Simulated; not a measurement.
Computed results, one entry a study.

```
The 1T-PbSSe monolayer between two gates
1.0
     3.87775    0.00000    0.00000
    -1.93888    3.35823    0.00000
     0.00000    0.00000   36.03602
Se Pb S
1 1 1
Direct
  0.66667 0.33333 0.45510
  0.00000 0.00000 0.50231
  0.33333 0.66667 0.54490
# method: plane-wave DFT, PBE-D3(BJ), built-in PAW (and 2 further levels or steps)
# program: unnamed code
# settings of one run: cutoff 420 eV, 48×48×1 k-mesh, Fermi-Dirac occupations, smearing width 0.02585 eV, 1 layers, stack 1T-PbSSe monolayer, gates two, alike, added electrons 0, PAW set soft 2, distance from the layer to a gate 5 Å
# cost: 10 runs, 11 min in all on 4 threads of Intel Xeon Platinum 8488C (Sapphire Rapids), shared host (the runs of this entry)
# notes: Spin-orbit coupling is left out, which matters for the bands of elements this heavy.
# gap with uncharged gates: 0.186 eV
# gate voltage at 15×10¹³ holes per cm²: -5.83 V
# Fermi level shift at 15×10¹³ holes per cm²: -0.36 eV
# gate voltage at 15×10¹³ electrons per cm²: +5.55 V
# Fermi level shift at 15×10¹³ electrons per cm²: +0.34 eV
# total capacitance near 11.5×10¹³ holes per cm²: 4.18 µF/cm²
# mean quantum capacitance near 11.5×10¹³ holes per cm²: 99 µF/cm²
```

[Logs are printed without paths, hosts, clocks, repeated set-up lines and the standing remarks that a program may print on its own settings, such as how far it seeks lower states.]

[Hosts, paths, dates, database ids (printed as entryN), source tags and the programs' standing remarks are cut or masked in the printed files.]

[Maps of the electrostatic potential energy from the program leave out the sawtooth potential of an applied field or a dipole correction, so their vacuum need not be flat; planar profiles and work functions include it.]
